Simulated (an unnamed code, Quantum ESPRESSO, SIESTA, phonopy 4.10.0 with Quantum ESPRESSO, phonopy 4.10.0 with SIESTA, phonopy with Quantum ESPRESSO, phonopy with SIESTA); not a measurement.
**CsSnH3 (Pm-3m): converging finite-displacement phonons**

Which setting is enough for the force constants of CsSnH3 (Pm-3m)?

Main program and level: Quantum ESPRESSO 7.5; DFT PBE, plane waves, GBRV ultrasoft pseudopotentials (first level).

Most raw output is cut from this account.

The structure was built from a prototype and need not be the compound's stable phase.

## 1. The starting structure

It takes space group Pm-3m (No. 221, cubic). Conventional cell: a = 4.520 Å, b = 4.520 Å, c = 4.520 Å, α = 90.00°, β = 90.00°, γ = 90.00°. Nearest to Cs lie 12 H at 3.20 Å. Sn has 6 H at 2.26 Å nearest. Nearest to H lie 2 Sn at 2.26 Å and 4 Cs at 3.20 Å and 8 H at 3.20 Å. Farther neighbours are not listed.

As a file:

```cif
data_structure
_symmetry_space_group_name_H-M 'Pm-3m'
_symmetry_Int_Tables_number 221
_cell_length_a 4.5202
_cell_length_b 4.5202
_cell_length_c 4.5202
_cell_angle_alpha 90.000
_cell_angle_beta 90.000
_cell_angle_gamma 90.000
_cell_volume 92.36
loop_
_atom_site_label
_atom_site_type_symbol
_atom_site_symmetry_multiplicity
_atom_site_Wyckoff_symbol
_atom_site_fract_x
_atom_site_fract_y
_atom_site_fract_z
_atom_site_occupancy
Cs1 Cs 1 a 0.00000 0.00000 0.00000 1
Sn1 Sn 1 b 0.50000 0.50000 0.50000 1
H1 H 3 c 0.50000 0.50000 0.00000 1
```

## 2. A first look

A cheap run with smearing and empty bands tells whether the crystal has a gap, which sets the smearing width and the k meshes later on.

This step: DFT PBE, scalar-relativistic, plane waves, PAW; PAW set soft_1 (unnamed code).

Input file input.yaml:

```yaml
crystal:
  lattice:
    - [4.5202, 0.0, 0.0]
    - [0.0, 4.5202, 0.0]
    - [0.0, 0.0, 4.5202]
  atoms:
    - { symbol: Cs, position: [0.0, 0.0, 0.0] }
    - { symbol: Sn, position: [0.5, 0.5, 0.5] }
    - { symbol: H, position: [0.5, 0.5, 0.0] }
    - { symbol: H, position: [0.5, 0.0, 0.5] }
    - { symbol: H, position: [0.0, 0.5, 0.5] }
kpoints:
  mp_grid: { grid: [4, 4, 4] }
hamiltonian:
  xc: pbe
  pseudopotentials: { kind: paw, paw: { folder: soft_1 } }
scf:
  occupations: { method: gaussian, width: 0.1 }
output:
  forces: true
  stress: true
  eigenvalues: true
```

On the command line:

```console
dft run input.yaml --threads 2 --pin off --max-ram 5120MiB --backend cpu --events-out ev --progress --plain --runs-dir out
```

Wall time 0.71 s (2 threads of Arm Neoverse V2, shared host); peak memory 0.32 GiB; 1.3 s of CPU time.

Worked out from the results:

```yaml
pressure: -0.002149 GPa
volume_per_atom: 18.47 Å³
gap_on_the_k_mesh: 0 eV
```

No gap opens on this mesh, so smearing is kept; the start stands at -0.0021 GPa.

## 3. The level's own cell, Quantum ESPRESSO PBE

A level has its own equilibrium cell, which is sought here; levels that aren't relaxed below take the first one's cell. Plane waves with GBRV ultrasoft potentials: the basis doesn't move with the atoms and converges with the cutoff.

This step: DFT PBE, plane waves, GBRV ultrasoft pseudopotentials (Quantum ESPRESSO 7.5).

Input file relax.py:

```python
import os
import numpy as np
from ase.io import read, write
from ase.calculators.espresso import Espresso, EspressoProfile
from ase.constraints import FixSymmetry
from ase.optimize import BFGS
from ase.filters import FrechetCellFilter

def calculator(label):
    return Espresso(profile=EspressoProfile(command='mpirun -n 2 pw.x -nk 2', pseudo_dir=os.path.abspath('pseudo')), directory=label,
                    pseudopotentials={'Cs': 'Cs.upf', 'Sn': 'Sn.upf', 'H': 'H.upf'}, kpts=(8, 8, 8),
                    input_data=dict(ecutwfc=54.0, ecutrho=324.0, occupations='smearing', smearing='fd', degauss=0.00735, conv_thr=1e-10,
                                    mixing_beta=0.7, electron_maxstep=200, tprnfor=True, tstress=True))

atoms = read('POSCAR')
atoms.set_constraint(FixSymmetry(atoms, symprec=1e-3))
atoms.calc = calculator('relax')
opt = BFGS(FrechetCellFilter(atoms), trajectory='relax.traj')
if not opt.run(fmax=0.002, steps=80):
    raise RuntimeError('relaxation not converged')
print('cell', atoms.cell.cellpar().round(4), 'volume per atom', round(atoms.get_volume() / len(atoms), 4))
```

Input file POSCAR:

```
Cs Sn H 
 1.0000000000000000
     4.5202000000000000    0.0000000000000000    0.0000000000000000
     0.0000000000000000    4.5202000000000000    0.0000000000000000
     0.0000000000000000    0.0000000000000000    4.5202000000000000
 Cs  Sn  H  
   1   1   3
Direct
  0.0000000000000000  0.0000000000000000  0.0000000000000000
  0.5000000000000000  0.5000000000000000  0.5000000000000000
  0.5000000000000000  0.5000000000000000  0.0000000000000000
  0.5000000000000000  0.0000000000000000  0.5000000000000000
  0.0000000000000000  0.5000000000000000  0.5000000000000000
```

On the command line:

```console
python relax.py
```

The steps of the relaxation:

```
step  energy less that of the first step (eV)  volume (Å³)
   1                                   0.0000        92.36
   2                                   0.0000        92.30
   3                                   0.0019        89.99
   4                                   0.0014        90.12
```

```
conventional cell, symmetrised  before  after  change
                         a (Å)   4.520  4.483  -0.8 %
                         b (Å)   4.520  4.483  -0.8 %
                         c (Å)   4.520  4.483  -0.8 %
              volume (Å³/atom)   18.47  18.02  -2.4 %
```

Final coordinates:

```
CELL_PARAMETERS angstrom
4.48346 0.00000 0.00000
0.00000 4.48346 0.00000
0.00000 0.00000 4.48346
ATOMIC_POSITIONS crystal
Cs 0.00000 0.00000 0.00000
Sn 0.50000 0.50000 0.50000
H 0.50000 0.50000 0.00000
H 0.50000 0.00000 0.50000
H 0.00000 0.50000 0.50000
```

Numbers from this step:

| Quantity | Value |
| --- | --- |
| volume per atom | 18.02 Å³ |

The cutoff is raised for this step, since the stress converges more slowly than the forces and a low one would shrink the cell.

## 4. Displaced cells, Quantum ESPRESSO PBE (own cell)

At the zone centre all cells move alike, so single atoms of the unit cell are moved, by 0.02 Å along the few directions that symmetry leaves unlike. A plane-wave run of another program serves as the yardstick of the series.

Input file forces.py:

```python
import os
import numpy as np
from ase.io import read, write
from ase.calculators.espresso import Espresso, EspressoProfile
from glob import glob

def calculator(label):
    return Espresso(profile=EspressoProfile(command='mpirun -n 2 pw.x -nk 2', pseudo_dir=os.path.abspath('pseudo')), directory=label,
                    pseudopotentials={'Cs': 'Cs.upf', 'Sn': 'Sn.upf', 'H': 'H.upf'}, kpts=(8, 8, 8),
                    input_data=dict(ecutwfc=40.0, ecutrho=240.0, occupations='smearing', smearing='fd', degauss=0.00735, conv_thr=1e-10,
                                    mixing_beta=0.7, electron_maxstep=200, tprnfor=True, tstress=False))

forces = []
for name in sorted(glob('POSCAR-*')):
    atoms = read(name, format='vasp')
    atoms.calc = calculator(name.replace('POSCAR', 'disp'))
    forces.append(atoms.get_forces())
    print(name, 'energy', round(atoms.get_potential_energy(), 6), 'eV  largest force', round(float(abs(forces[-1]).max()), 5), 'eV/A', flush=True)
np.save('forces.npy', np.array(forces))
```

Input file POSCAR:

```
Cs Sn H 
 1.0000000000000000
     4.4834602000000014    0.0000000000000000    0.0000000000000000
     0.0000000000000000    4.4834602000000014    0.0000000000000000
     0.0000000000000000    0.0000000000000000    4.4834602000000014
 Cs  Sn  H  
   1   1   3
Direct
  0.0000000000000000  0.0000000000000000  0.0000000000000000
  0.5000000000000000  0.5000000000000000  0.5000000000000000
  0.5000000000000000  0.5000000000000000  0.0000000000000000
  0.5000000000000000  0.0000000000000000  0.5000000000000000
  0.0000000000000000  0.5000000000000000  0.5000000000000000
```

Input file displace.py:

```python
import phonopy
from phonopy.interface.calculator import read_crystal_structure, write_supercells_with_displacements

cell, info = read_crystal_structure('POSCAR', interface_mode='vasp')
ph = phonopy.Phonopy(cell, supercell_matrix=[1, 1, 1], primitive_matrix='P')
ph.generate_displacements(distance=0.02)
write_supercells_with_displacements('vasp', ph.supercell, ph.supercells_with_displacements)
ph.save('phonopy_disp.yaml')
print(len(ph.supercells_with_displacements), 'displaced supercells of', len(ph.supercell), 'atoms')
```

On the command line:

```console
python displace.py
python forces.py
```

The largest force components lie between 0.034 and 0.076 eV/Å. The forces are taken at 40 Ry, well under the cutoff of the relaxation, so they carry a larger basis error.

## 5. Force constants by phonopy, Quantum ESPRESSO PBE (own cell)

Forces over shifts give the constants, symmetry fills in the rest, and the drift of the forces is removed so that the acoustic modes vanish at Γ.

Input file phonons.py:

```python
import numpy as np
import phonopy

ph = phonopy.load('phonopy_disp.yaml', produce_fc=False, is_nac=False)
f = np.load('forces.npy')
ph.forces = f - f.mean(axis=1, keepdims=True)
ph.produce_force_constants()
ph.symmetrize_force_constants()
ph.run_qpoints([[0, 0, 0]])
print('THz', np.round(ph.qpoints.frequencies[0], 3))
ph.set_irreps([0, 0, 0], degeneracy_tolerance=0.05)
ph.show_irreps()
```

On the command line:

```console
python phonons.py
```

Numbers from this step:

```yaml
highest_optical_zone_centre_mode_no_lo_to_term: 612.3 cm⁻¹
lowest_optical_zone_centre_mode: -1215 cm⁻¹
```

No LO-TO term; unit eigenvectors of the mass-weighted matrix. Modes at Γ, with each element's share of the kinetic energy (negative means imaginary):

```
mode  frequency (cm⁻¹)  symmetry  Cs %  Sn %  H %
   1           -1215.1       T1u     0     0  100
   2           -1215.1       T1u     0     0  100
   3           -1215.1       T1u     0     0  100
   4               0.0       T1u    52    47    1
   5               0.0       T1u    52    47    1
   6               0.0       T1u    52    47    1
   7              81.4       T1u    48    52    1
   8              81.4       T1u    48    52    1
   9              81.4       T1u    48    52    1
  10             592.0       T2u     0     0  100
  11             592.0       T2u     0     0  100
  12             592.0       T2u     0     0  100
  13             612.3       T1u     0     1   99
  14             612.3       T1u     0     1   99
  15             612.3       T1u     0     1   99
```

Displacements in mode 1 (-1215.1 cm⁻¹), the largest set to 1:
```
Cs1  0.00  0.00  0.00
Sn2  0.00 -0.01  0.00
H3   0.00 -0.06  0.00
H4   0.00  1.00  0.00
H5   0.00 -0.06  0.00
```

Displacements in mode 15 (612.3 cm⁻¹), the largest set to 1:
```
Cs1  0.00  0.00  0.00
Sn2  0.00 -0.01  0.00
H3   0.00  1.00 -0.02
H4   0.00  0.10 -0.15
H5   0.00  1.00 -0.15
```

The lowest optical mode at Γ is imaginary, 1215i cm⁻¹.

## 6. Forces on displaced atoms, shift 0.02 Å

A small shift can drown in the noise of the forces and a large one picks up anharmonic terms, so the shift is scanned. Strictly confined atomic orbitals (SZP) keep the basis small; forces then carry an error of the basis and a ripple from the real-space grid.

This step: DFT PBE, numerical atomic orbitals (SZP), PseudoDojo norm-conserving pseudopotentials converted to PSML (SIESTA 5.4.2).

Input file forces.py:

```python
import os
import numpy as np
from ase.io import read, write
from ase.units import Rydberg
from ase.calculators.siesta import Siesta
from ase.calculators.siesta.parameters import Species
from glob import glob

def calculator(label):
    return Siesta(label='siesta', directory=label, command='mpirun -n 2 siesta < PREFIX.fdf > PREFIX.out', xc='PBE', basis_set='SZP',
                  energy_shift=0.002 * Rydberg, mesh_cutoff=800 * Rydberg, spin='non-polarized', pseudo_path=os.path.abspath('pseudo'), symlink_pseudos=True,
                  species=[Species(symbol=e, basis_set='SZP', pseudopotential=e + '.psml') for e in ['Cs', 'Sn', 'H']],
                  fdf_arguments={'kgrid.MonkhorstPack': ['8 0 0 0.0', '0 8 0 0.0', '0 0 8 0.0'], 'SCF.DM.Tolerance': 1e-6, 'MaxSCFIterations': 200, 'SCF.MustConverge': True,
                                 'ElectronicTemperature': '0.1 eV', 'SCF.Mixer.Weight': 0.2, 'SCF.Mixer.History': 8, 'Diag.ParallelOverK': True,
                                 'Grid.CellSampling': ['0.5 0.5 0.0', '0.5 0.0 0.5', '0.0 0.5 0.5']})

forces = []
for name in sorted(glob('POSCAR-*')):
    atoms = read(name, format='vasp')
    atoms.calc = calculator(name.replace('POSCAR', 'disp'))
    forces.append(atoms.get_forces())
    print(name, 'energy', round(atoms.get_potential_energy(), 6), 'eV  largest force', round(float(abs(forces[-1]).max()), 5), 'eV/A', flush=True)
np.save('forces.npy', np.array(forces))
```

POSCAR is that of step 4.

displace.py is that of step 4.

On the command line:

```console
python displace.py
python forces.py
```

The largest force components lie between 0.049 and 0.067 eV/Å.

## 7. Force constants by phonopy, shift 0.02 Å

phonons.py is that of step 5.

On the command line:

```console
python phonons.py
```

The highest optical mode goes from 612 cm⁻¹ in the first run to 666 cm⁻¹ in the same cell.

## 8. Side by side: Quantum ESPRESSO PBE GBRV ultrasoft 40 (own cell) and SIESTA PBE SZP, shift 0.02 A

Both runs label their modes, so like is set beside like.

Worked out from the results:

```
root-mean-square difference : 59.97 cm⁻¹
largest difference          : 91.94 cm⁻¹
```

Optical modes, paired by symmetry label. Frequencies side by side, by row:

```
q (reciprocal lattice)  mode  Quantum ESPRESSO PBE GBRV ultrasoft 40 (own cell) (cm⁻¹)  SIESTA PBE SZP, shift 0.02 A (cm⁻¹)
                 0 0 0     1                                                     -1215                                -1123
                 0 0 0     2                                                     -1215                                -1123
                 0 0 0     3                                                     -1215                                -1123
                 0 0 0     7                                                     81.38                                96.65
                 0 0 0     8                                                     81.38                                96.65
                 0 0 0     9                                                     81.38                                96.65
                 0 0 0    10                                                       592                                644.6
                 0 0 0    11                                                       592                                644.6
                 0 0 0    12                                                       592                                644.6
                 0 0 0    13                                                     612.3                                666.5
                 0 0 0    14                                                     612.3                                666.5
                 0 0 0    15                                                     612.3                                666.5
```

The largest difference on the solved modes is 91.9 cm⁻¹, 7.6 % of the first level's largest frequency in size, on a mode that goes from 1215i to 1123i cm⁻¹.

## 9. Forces on displaced atoms, shift 0.001 Å

forces.py is that of step 6.

POSCAR is that of step 6.

Edit displace.py of step 6 so:

```diff
@@ -5,3 +5,3 @@
 ph = phonopy.Phonopy(cell, supercell_matrix=[1, 1, 1], primitive_matrix='P')
-ph.generate_displacements(distance=0.02)
+ph.generate_displacements(distance=0.001)
 write_supercells_with_displacements('vasp', ph.supercell, ph.supercells_with_displacements)
```

On the command line:

```console
python displace.py
python forces.py
```

The largest force components lie between 0.0025 and 0.0034 eV/Å; forces this small want a tight SCF.

## 10. From forces to phonons, shift 0.001 Å

phonons.py is that of step 7.

On the command line:

```console
python phonons.py
```

The highest optical mode goes from 612 cm⁻¹ in the first run to 666 cm⁻¹ in the same cell.

## 11. Side by side: Quantum ESPRESSO PBE GBRV ultrasoft 40 (own cell) and SIESTA PBE SZP, shift 0.001 A

Numbers from this step:

```
root-mean-square difference : 58.52 cm⁻¹
largest difference          : 87.88 cm⁻¹
```

Optical modes, paired by symmetry label. Frequencies side by side, by row:

```
q (reciprocal lattice)  mode  Quantum ESPRESSO PBE GBRV ultrasoft 40 (own cell) (cm⁻¹)  SIESTA PBE SZP, shift 0.001 A (cm⁻¹)
                 0 0 0     1                                                     -1215                                 -1127
                 0 0 0     2                                                     -1215                                 -1127
                 0 0 0     3                                                     -1215                                 -1127
                 0 0 0     7                                                     81.38                                 96.69
                 0 0 0     8                                                     81.38                                 96.69
                 0 0 0     9                                                     81.38                                 96.69
                 0 0 0    10                                                       592                                   645
                 0 0 0    11                                                       592                                   645
                 0 0 0    12                                                       592                                   645
                 0 0 0    13                                                     612.3                                 666.4
                 0 0 0    14                                                     612.3                                 666.4
                 0 0 0    15                                                     612.3                                 666.4
```

The largest difference on the solved modes is 87.9 cm⁻¹, 7.2 % of the first level's largest frequency in size, on a mode that goes from 1215i to 1127i cm⁻¹.

## 12. Displaced cells, shift 0.005 Å

forces.py is that of step 9.

POSCAR is that of step 9.

Edit displace.py of step 9 so:

```diff
@@ -5,3 +5,3 @@
 ph = phonopy.Phonopy(cell, supercell_matrix=[1, 1, 1], primitive_matrix='P')
-ph.generate_displacements(distance=0.001)
+ph.generate_displacements(distance=0.005)
 write_supercells_with_displacements('vasp', ph.supercell, ph.supercells_with_displacements)
```

On the command line:

```console
python displace.py
python forces.py
```

Hardware: 2 MPI ranks.

The largest force components lie between 0.012 and 0.017 eV/Å.

## 13. From forces to phonons, shift 0.005 Å

phonons.py is that of step 10.

On the command line:

```console
python phonons.py
```

The highest optical mode goes from 612 cm⁻¹ in the first run to 666 cm⁻¹ in the same cell.

## 14. The two compared: Quantum ESPRESSO PBE GBRV ultrasoft 40 (own cell) and SIESTA PBE SZP, shift 0.005 A

Worked out from the results:

| Property | Result |
| --- | --- |
| root-mean-square difference | 57.84 cm⁻¹ |
| largest difference | 87.08 cm⁻¹ |

Optical modes, paired by symmetry label. Frequencies side by side, by row:

```
q (reciprocal lattice)  mode  Quantum ESPRESSO PBE GBRV ultrasoft 40 (own cell) (cm⁻¹)  SIESTA PBE SZP, shift 0.005 A (cm⁻¹)
                 0 0 0     1                                                     -1215                                 -1128
                 0 0 0     2                                                     -1215                                 -1128
                 0 0 0     3                                                     -1215                                 -1128
                 0 0 0     7                                                     81.38                                 96.64
                 0 0 0     8                                                     81.38                                 96.64
                 0 0 0     9                                                     81.38                                 96.64
                 0 0 0    10                                                       592                                 643.6
                 0 0 0    11                                                       592                                 643.6
                 0 0 0    12                                                       592                                 643.6
                 0 0 0    13                                                     612.3                                 666.1
                 0 0 0    14                                                     612.3                                 666.1
                 0 0 0    15                                                     612.3                                 666.1
```

The largest difference on the solved modes is 87.1 cm⁻¹, 7.2 % of the first level's largest frequency in size, on a mode that goes from 1215i to 1128i cm⁻¹.

## 15. Displaced cells, shift 0.05 Å

forces.py is that of step 12.

POSCAR is that of step 12.

Edit displace.py of step 12 so:

```diff
@@ -5,3 +5,3 @@
 ph = phonopy.Phonopy(cell, supercell_matrix=[1, 1, 1], primitive_matrix='P')
-ph.generate_displacements(distance=0.005)
+ph.generate_displacements(distance=0.05)
 write_supercells_with_displacements('vasp', ph.supercell, ph.supercells_with_displacements)
```

On the command line:

```console
python displace.py
python forces.py
```

The largest force components lie between 0.13 and 0.16 eV/Å.

## 16. From forces to phonons, shift 0.05 Å

phonons.py is that of step 13.

On the command line:

```console
python phonons.py
```

The highest optical mode goes from 612 cm⁻¹ in the first run to 669 cm⁻¹ in the same cell.

(Part 1 of 2 ends here.)

[Host names and launcher messages were left out of these logs when they were recorded.]

[Logs are printed without paths, hosts, clocks, repeated set-up lines and the standing remarks that a program may print on its own settings, such as how far it seeks lower states.]

[Hosts, paths, dates, database ids (printed as entryN), source tags and the programs' standing remarks are cut or masked in the printed files.]
